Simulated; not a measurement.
# Ru-Cu-Ru stack of (111) layers: phonons along a line and the smearing

Does Ru-Cu-Ru stack of (111) layers have a Kohn anomaly or a soft branch that a wide smearing hides? The first relaxation steps of the session are not shown, so no cell shown is the starting entry, unless a step says so.

Program: an electronic-structure code. Level of theory: DFT PBEsol, scalar-relativistic, plane waves, PAW. Results are calculated unless marked as measured.

## (1) The cell after earlier relaxation steps

The cell holds 3 atoms: 2 Ru and 1 Cu. Its edges and angles: a = 2.559 Å, b = 2.559 Å, c = 32.137 Å, α = 90.0°, β = 90.0°, γ = 120.0°. Vacuum lies along c.

Coordinates:

```cif
data_structure
_symmetry_space_group_name_H-M 'P 1'
_symmetry_Int_Tables_number 1
_cell_length_a 2.5591
_cell_length_b 2.5591
_cell_length_c 32.1369
_cell_angle_alpha 90.000
_cell_angle_beta 90.000
_cell_angle_gamma 120.000
_cell_volume 182.26
loop_
_atom_site_label
_atom_site_type_symbol
_atom_site_fract_x
_atom_site_fract_y
_atom_site_fract_z
_atom_site_occupancy
Ru1 Ru 0.00000 0.00000 0.16957 1
Cu2 Cu 0.33333 0.66667 0.23600 1
Ru3 Ru 0.66667 0.33333 0.30242 1
```

## (2) Tight relaxation

Residual forces and stress shift phonon frequencies, so the cell is relaxed again, with tight thresholds and the mesh and smearing of this input. Earlier relaxation steps are not shown.

Contents of input.yaml:

```yaml
crystal:
  lattice:
    - [2.5590802573, 0.0, 0.0]
    - [-1.2795401286, 2.2162285131, 0.0]
    - [0.0, 0.0, 32.1369381666]
  atoms:
    - { symbol: Ru, position: [0.0, 0.0, 0.1695743421] }
    - { symbol: Cu, position: [0.3333333333, 0.6666666667, 0.2359974357] }
    - { symbol: Ru, position: [0.6666666667, 0.3333333333, 0.3024205294] }
  periodic: [true, true, false]
kpoints:
  mp_grid: { grid: [12, 12, 1] }
hamiltonian:
  xc: pbesol
scf:
  occupations: { method: methfessel_paxton, width: 0.2 }
output:
  forces: true
  stress: true
  eigenvalues: true
  write_density: true
  write_potential: true
  elf: true
  volumetric_format: npy
relax:
  adjacent_minimum: "off"
  f_tol: 0.001
  max_steps: 60
  cell: { stress_2d_tol: 0.002 }
```

On the command line:

```console
> dft run input.yaml --threads 4 --pin off --max-ram 8192MiB --backend cpu --events-out ev --progress --plain --runs-dir out
```

Numbers of over 12 decimals in the logs are rounded to 6 here.

Log:

```text
[the first part of the log is left out]
  E_paw        = -8423.083750  (= ΣΔE_a)
  E_vpaw       = -889.878945  (= ΣTr[D̂ρ^β])
  E_aug_tail   = -0.000146  (compensation charges beyond the density's cutoff)
  E_ewald      = 118052.343589
  E_core_change = 0.712794  (= ΣΔE_core)
  E_smearing   = -0.000559  (= −TS)
  E_closure    = -0.000000  (closes the sum)
  Σ components = -18218.790463   (vs F -18218.790463, Δ=0.00e0)
--- Forces (eV/Å), atoms counted from 1 ---
  atom   1  Ru     0.00000000     0.00000000     0.00000569
  atom   2  Cu     0.00000000     0.00000000     0.00000000
  atom   3  Ru    -0.00000000    -0.00000000    -0.00000569
  max |Σ_I F_I| component: 2.31e-18 eV/Å
--- 2D stress c σ (N/m, compression-positive) ---
       -0.000576       0.000000       0.000000
        0.000000      -0.000576      -0.000000
        0.000000      -0.000000      -0.000000
  P = ½ c Tr σ = -0.0006 N/m
--- Band table (eV; the first three rows and the last of 19) ---
  k-point 0: bands = ["-118.1036", "-78.1730", "-78.1718", "-75.7219", "-75.5227", "-75.5227", "-48.1629", "-48.1586", "-47.5005", "-47.5005", "-47.5004", "-47.5004", "-13.7622", "-11.6681", "-11.2582", "-8.8774", "-8.6615", "-8.6615", "-8.4363", "-8.2953", "-8.2953", "-7.5010", "-7.5010", "-7.2130", "-7.2130", "-6.2106", "-5.0244", "-4.5777", "-4.5777", "-4.4216", "-4.4216"]
  k-point 1: bands = ["-118.1030", "-78.1593", "-78.1582", "-75.7213", "-75.5281", "-75.5241", "-48.1502", "-48.1462", "-47.5873", "-47.5873", "-47.5204", "-47.5203", "-13.5386", "-11.3624", "-11.0103", "-8.8628", "-8.8216", "-8.6684", "-8.5843", "-8.2632", "-8.0269", "-7.6771", "-7.3025", "-7.2513", "-7.0251", "-6.4657", "-5.9238", "-4.6405", "-4.4840", "-4.3452", "-3.4463"]
  k-point 2: bands = ["-118.1013", "-78.1218", "-78.1209", "-75.7197", "-75.5427", "-75.5278", "-48.1154", "-48.1122", "-47.8214", "-47.8212", "-47.5746", "-47.5744", "-12.9223", "-10.6561", "-10.4235", "-9.2030", "-8.9591", "-8.7361", "-8.3826", "-8.2341", "-8.0952", "-7.8640", "-7.2700", "-6.8934", "-6.7662", "-6.5317", "-6.4012", "-4.8168", "-4.6411", "-3.8203", "-2.1726"]
  k-point 18: bands = ["-118.0936", "-77.9394", "-77.9394", "-75.7123", "-75.5790", "-75.5790", "-48.3730", "-48.3720", "-48.3698", "-48.3698", "-47.9470", "-47.9470", "-9.9859", "-9.8419", "-9.8419", "-9.3540", "-9.3540", "-8.4454", "-7.7558", "-7.7199", "-7.7043", "-7.7043", "-7.1855", "-7.1855", "-6.7160", "-5.4520", "-5.4520", "-0.0171", "-0.0171", "1.3374", "3.7849"]
--- Relaxed structure (5 steps of the walk, 5 accepted, 1 SCFs on fresh bases) ---
  F+E_penalty+E_count = -18218.79046305 eV   max|allowed force component| = 5.695e-6 eV/Å   (the final SCF, on the basis selected at the relaxed cell)
  cell:  # Å, volume = 182.6153 Å³
    - [2.561539, -2.8895268486059994e-11, 0]
    - [-1.280770, 2.218358, 0]
    - [0, 0, 32.1369381666]
  atoms:
    - { symbol: Ru, position: [2.246898277884246e-19, 0, 0.169784] }
    - { symbol: Cu, position: [0.333333, 0.666667, 0.235997] }
    - { symbol: Ru, position: [0.666667, 0.333333, 0.302211] }
```

Wall time 13 s (4 threads of Arm Neoverse V2, shared host); peak memory 0.55 GiB; 46 s of CPU time.

Step by step:

```
step  energy less that of the first step (eV)  largest force component (eV/Å)  volume (Å³)
   1                                   0.0000                          0.0336       182.26
   2                                  -0.0003                          0.0103       182.54
   3                                  -0.0003                          0.0012       182.60
   4                                  -0.0003                          0.0002       182.62
   5                                  -0.0003                          0.0000       182.62
   6                                  -0.0003                          0.0000       182.62
```

The log counts 1 steps on a newly chosen plane-wave basis, not all of them marked here; energy and pressure can jump at such steps.

```
cell as run  before  after  change
      a (Å)   2.559  2.562  +0.1 %
      b (Å)   2.559  2.562  +0.1 %
```

The relaxed structure:

```xyz
3
Lattice="2.5615 0.0000 0.0000 -1.2808 2.2184 0.0000 0.0000 0.0000 32.1369" Properties=species:S:1:pos:R:3
Ru    0.0000    0.0000    5.4563
Cu    0.0000    1.4789    7.5842
Ru    1.2808    0.7395    9.7121
```

This step gave:

* metallic on mesh: yes
* gap on the k-mesh: 0 eV

Valence density in the ca plane at fractional y = 0.333, with atoms of Ru within 0.2 Å of it. It is the smooth field of the valence electrons, not physical close to the nuclei.

Ten steps, logarithmic in the rise over the least value, from '0' (0.00 × 1e0 e/Å³) to '9' (9.57 × 1e0 e/Å³), each cell a mean:
```
00000000000123444322333346886410000000000000
00000000000122333222222358998520000000000000
00000000000112333222222358998521000000000000
00000000000123333222232357997420000000000000
00000000000123454323343335776310000000000000
00000000000124665333554333443210000000000000
00000000000124675434564323343210000000000000
00000000000124565333453334554210000000000000
```
Columns run along c (16.0 Å, from fractional 0.00 to 0.50 of the cell), rows up along a (2.6 Å). Atoms in or near the plane, at fractional coordinates: Ru at (0.30, 0.67).

ELF in the ca plane at fractional y = 0.333, with atoms of Ru within 0.2 Å of it. It is the smooth field of the valence electrons, not physical close to the nuclei.

Values, 5 rows by 16 columns, each cell a mean:
```
0.00 0.00 0.02 0.14 0.29 0.29 0.24 0.19 0.26 0.55 0.42 0.13 0.03 0.00 0.00 0.00
0.00 0.00 0.02 0.15 0.35 0.31 0.25 0.23 0.31 0.51 0.51 0.12 0.03 0.00 0.00 0.00
0.00 0.00 0.02 0.14 0.28 0.28 0.24 0.19 0.26 0.53 0.41 0.13 0.03 0.00 0.00 0.00
0.00 0.00 0.01 0.11 0.21 0.43 0.26 0.19 0.22 0.29 0.29 0.20 0.04 0.00 0.00 0.00
0.00 0.00 0.01 0.11 0.22 0.43 0.26 0.18 0.22 0.29 0.29 0.20 0.04 0.00 0.00 0.00
```
Columns run along c (16.0 Å, from fractional 0.00 to 0.50 of the cell), rows up along a (2.6 Å). Atoms in or near the plane, at fractional coordinates: Ru at (0.30, 0.67).

Electrostatic potential energy in the ca plane at fractional y = 0.333, with atoms of Ru within 0.2 Å of it. With pseudopotentials it is smooth inside the atoms' cores, unlike the true potential.

Values in eV, 5 rows by 16 columns, each cell a mean:
```
  0   0   0   0  -3 -12  -6  -7  -8 -52 -34  -2   0   0   0   0
  0   0   0   0  -2  -6  -4  -4  -9 -61 -45  -3   0   0   0   0
  0   0   0   0  -4 -12  -6  -8  -8 -50 -32  -2   0   0   0   0
  0   0   0   0  -6 -33 -11 -21  -9 -14  -9  -1   0   0   0   0
  0   0   0   0  -6 -33 -11 -20  -9 -14  -9  -1   0   0   0   0
```
Columns run along c (16.0 Å, from fractional 0.00 to 0.50 of the cell; values clipped at the 3rd and 97th percentile), rows up along a (2.6 Å). Atoms in or near the plane, at fractional coordinates: Ru at (0.30, 0.67).

## (3) Phonons along a line: Fermi–Dirac smearing of 0.1 eV

The smearing blurs the Fermi surface that screens the phonons; a Fermi–Dirac width is an electronic temperature.

Contents of input.yaml:

```yaml
crystal:
  lattice:
    - [2.5615391336, 0.0, 0.0]
    - [-1.2807695668, 2.2183579625, 0.0]
    - [0.0, 0.0, 32.1369381666]
  atoms:
    - { symbol: Ru, position: [0.0, 0.0, 0.1697836928] }
    - { symbol: Cu, position: [0.3333333333, 0.6666666667, 0.2359974357] }
    - { symbol: Ru, position: [0.6666666667, 0.3333333333, 0.3022111787] }
  periodic: [true, true, false]
kpoints:
  mp_grid: { grid: [18, 18, 1] }
hamiltonian:
  xc: pbesol
scf:
  occupations: { method: fermi_dirac, width: 0.1 }
output:
  eigenvalues: true
phonons:
  method: dfpt
  qpoints:
    - [0, 0, 0]
    - [0.166666667, 0.0, 0.0]
    - [0.333333333, 0.0, 0.0]
    - [0.5, 0.0, 0.0]
```

Log:

```text
Warning: crystal.symmetry: narrowed to the stabiliser of the run's FFT grids — unitary ops 12 → 6. A phonons.method: dfpt run fills in the rows of the dynamical matrix that it does not solve by its symmetry operations, which is exact only for operations that map its FFT grids onto themselves: filled in by any other, the frequencies could depend on the order in which like atoms are typed, or, by more than the grids' own error, on where the crystal sits among the grids' points. Excluded: 6 operations. The run can therefore solve more perturbations, solve them on more k-points, or both, and cost more. [rest of the remark cut]
The run solves and reports these wavevectors of phonons.qpoints, in the list's order, at another value: [0.166666667, 0.0, 0.0] as [0.166667, 0.0, 0.0], [0.333333333, 0.0, 0.0] as [0.333333, 0.0, 0.0].
[...]
Crystal: 3 atoms, lattice volume = 182.615 Å³
Basis set: ecut = 420 eV, 3653 PW (Γ), exchange–correlation on 36×36×432 points (8 copies of the dense FFT grid, shifted against one another)
Bands: 31, of which v1, the nominal top of the filled ones, is band 26 counted from 1 (25 counted from 0)
Symmetry: 12 space group operations
k-points: 37 of 324 (irreducible under 6 space group operations, time reversal used)
[...]
SCF iter   1: F=—  HF=-18218.908405 eV  |F-HF|=—  |Δ(HF+E_count)|=         —  Δρ=8.86e-3  dr2=1.14e-1  ethr=1.77e-3  ⟨swp⟩=14.8  Hψ=9040  notcnv=0
[...]
SCF iter  13: F=-18218.884435 eV  HF=-18218.884435 eV  |F-HF|=1.49e-10  |Δ(HF+E_count)|=  3.02e-10  Δρ=2.59e-8  dr2=8.96e-13  ethr=1.00e-12  ⟨swp⟩=9.4  Hψ=6977  notcnv=0
SCF 1 converged in 13 iterations: F = -18218.884435 eV  dr2 = 8.96e-13
[...]
NSCF: frozen V_eff on 37 k-points
WARN: eigensolver did not converge (k=29): 1 band(s) unlocked after 2 eigensolves, warm-restarted (20 sweeps on the last) at ethr=2.49e-12 eV (storage-precision floor; scheduled 1.00e-12 eV) (lowest unlocked band 30, counted from 0; max residual 1.53e-5 eV among the unlocked bands, 1.53e-5 eV over every band; other slots of this pass that fall short are told together in one closing line; warning suppressed until the next SCF loop or pass starts)
WARN: eigensolver did not converge in 4 slots of this pass, the one above among them; of largest residual over every band (k=36): 1 band(s) unlocked (lowest unlocked band 30, counted from 0; max residual 1.13e-4 eV among the unlocked bands, 1.13e-4 eV over every band); of lowest unlocked band (k=29): band 30
[...]
DFPT response loops at q = (0, 0, 0) (fractional): preconditioner auto → none (partly filled bands, converged f_vac=0.739); β = 0.50; Broyden in place of MSR1
[...]
SCF converged after 13 iterations
Free energy (F): -18218.884435 eV
[...]
Internal energy: -18218.743164 eV  (E = F + TS)
E sigma→0 (E₀):  -18218.813800 eV
Entropy (-TS):   -0.141272 eV (-47.091 meV/atom)
Fermi energy:    -5.503808 eV
[...]
--- Band table (eV; the first three rows and the last of 37) ---
  k-point 0: bands = [... 22 lower, -7.6279, -7.3023, -7.3023, -6.2338, -5.0490, -4.6388, -4.6388, -4.4805, ... 1 higher]
  k-point 1: bands = [... 22 lower, -7.5163, -7.3441, -7.2273, -6.3634, -5.6062, -4.6669, -4.5225, -4.5088, ... 1 higher]
  k-point 2: bands = [... 22 lower, -7.3563, -7.1871, -6.9768, -6.6506, -6.3137, -4.7488, -4.5872, -4.2377, ... 1 higher]
  k-point 36: bands = [... 22 lower, -7.2278, -7.2278, -6.7466, -5.4855, -5.4855, -0.0469, -0.0469, 1.2960, ... 1 higher]
--- Phonons (Γ-DFPT): 6 representative perturbations + reference (Σ response iterations 34) ---
  ASR residual: 9.184e-4 → 0.000e0 eV/Å²; symmetrization residual: 4.944e-5 eV/Å²
  The last average, over the group as it would stand without the narrowing to the FFT grids, took up to 4.114e-6 eV/Å² of the zone centre's force constants
  ASR residual per site (eV/Å²): 9.10e-4 1.16e-4 9.18e-4
  Γ frequencies (cm⁻¹): 0.00 0.00 0.00 52.25 52.25 130.82 130.82 136.40 266.76
  non-analytic LO–TO correction: not included (Born effective charges unavailable; polar crystals: no LO–TO splitting at Γ)
--- Phonons (arbitrary-q DFPT): 4 explicit q-points ---
  q = [0, 0, 0] (of the zone-centre solve; hermiticity 7.82e-6, symmetrization 1.05e-12, taken by the last average 3.25e-7): -0.00 -0.00 0.00 52.25 52.25 130.82 130.82 136.40 266.76
  q = [0.166667, 0, 0] (6 solved perturbations in 1485 linear systems a pass and spin channel, the states on 324 of 324 k-point pairs; hermiticity 3.40e-6, symmetrization 1.27e-9, taken by the last average 8.15e-7): 44.98 67.03 83.24 108.70 142.53 154.85 159.64 183.43 261.57
[...]
sum rule: each row above includes the acoustic sum rule's correction from the zone centre's row sums; it moved no ω² by more than (1.57 cm⁻¹)²
```

Run time: 12 min. Hardware: 4 threads; peak memory 3.6 GiB.

The column dr2 measures how far the density is from self-consistency, as an energy; F and HF (Harris–Foulkes) agree once it is small.

Each wavevector solved by linear response. The frequency by |q| along the line; 7 of 9 lines:

```
|q| along the line (Å⁻¹)  mode 1 (cm⁻¹)  mode 2 (cm⁻¹)  mode 3 (cm⁻¹)  mode 4 (cm⁻¹)  mode 5 (cm⁻¹)  mode 6 (cm⁻¹)  mode 7 (cm⁻¹)
                   0.000              0              0              0           52.2           52.2            131            131
                   0.472           45.0           67.0           83.2            109            143            155            160
                   0.944             83            105            110            111            161            201            223
                   1.416           80.5            113            114            120            169            189            227
```

## (4) Phonons along a line: Fermi–Dirac smearing of 0.25 eV

Each wavevector is solved by itself, so no interpolation smooths a dip of the branch.

Changes to input.yaml since step 3:

```diff
@@ -15,3 +15,3 @@
 scf:
-  occupations: { method: fermi_dirac, width: 0.1 }
+  occupations: { method: fermi_dirac, width: 0.25 }
 output:
```

Wider smearing eases the sum over k-points of a metal but moves the result away from its zero-temperature value.

Log:

```text
[...]
band count auto-derived: 34 (N_el = 51.0; filled up to band 26; 31 by the electrons, moments and atoms)
[...]
Crystal: 3 atoms, lattice volume = 182.615 Å³
Basis set: ecut = 420 eV, 3653 PW (Γ), exchange–correlation on 36×36×432 points (8 copies of the dense FFT grid, shifted against one another)
Bands: 34, of which v1, the nominal top of the filled ones, is band 26 counted from 1 (25 counted from 0)
Symmetry: 12 space group operations
k-points: 37 of 324 (irreducible under 6 space group operations, time reversal used)
[...]
SCF iter   1: F=—  HF=-18219.268591 eV  |F-HF|=—  |Δ(HF+E_count)|=         —  Δρ=9.04e-3  dr2=1.04e-1  ethr=1.77e-3  ⟨swp⟩=15.2  Hψ=9993  notcnv=0  defer=2
[...]
SCF iter  13: F=-18219.249262 eV  HF=-18219.249262 eV  |F-HF|=1.46e-11  |Δ(HF+E_count)|=  3.42e-10  Δρ=6.68e-8  dr2=4.86e-12  ethr=1.00e-12  ⟨swp⟩=19.7  Hψ=10465  notcnv=0
SCF 1 converged in 13 iterations: F = -18219.249262 eV  dr2 = 4.86e-12
[...]
SCF converged after 13 iterations
Free energy (F): -18219.249262 eV
[...]
Internal energy: -18218.414720 eV  (E = F + TS)
E sigma→0 (E₀):  -18218.831991 eV
Entropy (-TS):   -0.834542 eV (-278.181 meV/atom)
Fermi energy:    -5.511703 eV
[...]
--- Band table (eV; the first three rows and the last of 37) ---
  k-point 0: bands = [... 22 lower, -7.6009, -7.2848, -7.2848, -6.2223, -5.0416, -4.6060, -4.6060, -4.4491, ... 4 higher]
  k-point 1: bands = [... 22 lower, -7.4892, -7.3287, -7.2081, -6.3492, -5.5895, -4.6342, -4.4930, -4.4775, ... 4 higher]
  k-point 2: bands = [... 22 lower, -7.3450, -7.1598, -6.9540, -6.6325, -6.2946, -4.7165, -4.5563, -4.2138, ... 4 higher]
  k-point 36: bands = [... 22 lower, -7.2185, -7.2185, -6.7425, -5.4632, -5.4632, -0.0474, -0.0474, 1.3008, ... 4 higher]
  ° read free of the cell's end (the report's vacuum.weakly_bound_levels)
[...]
ASR residual: 2.548e-3 → 0.000e0 eV/Å²; symmetrization residual: 6.195e-5 eV/Å²
[...]
ASR residual per site (eV/Å²): 2.55e-3 4.16e-4 2.54e-3
  Γ frequencies (cm⁻¹): 0.00 0.00 0.00 54.75 54.75 125.30 125.30 137.72 263.71
[...]
--- Phonons (arbitrary-q DFPT): 4 explicit q-points ---
[...]
```

Run time: 12 min. Hardware: 4 threads; peak memory 3.9 GiB; 47 min of CPU time.

Each wavevector solved by linear response. Frequency against |q| along the line; 7 of 9 lines:

```
|q| along the line (Å⁻¹)  mode 1 (cm⁻¹)  mode 2 (cm⁻¹)  mode 3 (cm⁻¹)  mode 4 (cm⁻¹)  mode 5 (cm⁻¹)  mode 6 (cm⁻¹)  mode 7 (cm⁻¹)
                   0.000              0              0              0           54.8           54.8            125            125
                   0.472           44.0           69.3           90.9            108            139            155            161
                   0.944           80.0            107            108            117            158            201            224
                   1.416           85.4            108            113            117            166            194            232
```

Against step 3 (now smearing width 0.25 eV), the free energy moves by -121.6 meV an atom.

## (5) Smearing and the soft branch

The lowest frequency by |q| along the line:

```
|q| along the line (Å⁻¹)  fermi dirac 0.1 eV, k 18x18x1 (cm⁻¹)  fermi dirac 0.25 eV, k 18x18x1 (cm⁻¹)
                   0.000                                     0                                      0
                   0.472                                  45.0                                   44.0
                   0.944                                    83                                   80.0
                   1.416                                  80.5                                   85.4
```

## (6) What came out

* phonon run of the rows without a label of their own: PBEsol, k 18×18×1
* lowest branch at the last solved point, Fermi–Dirac 0.1 eV: 80.5 cm⁻¹ at |q| = 1.42 Å⁻¹
* lowest branch at the last solved point, Fermi–Dirac 0.25 eV: 85.4 cm⁻¹ at |q| = 1.42 Å⁻¹

What this shows: No branch softens by more than 4 % of the top frequency as the smearing narrows, so no anomaly that hangs on the smearing shows at these points. The line holds 4 wavevectors, so a narrow dip between them would be missed. Between Fermi–Dirac 0.25 eV and Fermi–Dirac 0.1 eV the largest change, with modes counted by rank of frequency, is in mode 3 at |q| = 0.472 Å⁻¹, from 90.9 to 83.2 cm⁻¹. Where branches cross, a count by rank can hide a softening. At the narrowest width the k mesh may not resolve the Fermi surface, so part of the change can be mesh noise. The structure was built by hand as an ordered model, and its stability against other phases was not tested.

[Logs are printed without paths, hosts, clocks, repeated set-up lines and the standing remarks that a program may print on its own settings, such as how far it seeks lower states.]

[Hosts, paths, dates, database ids (printed as entryN), source tags and the programs' standing remarks are cut or masked in the printed files.]
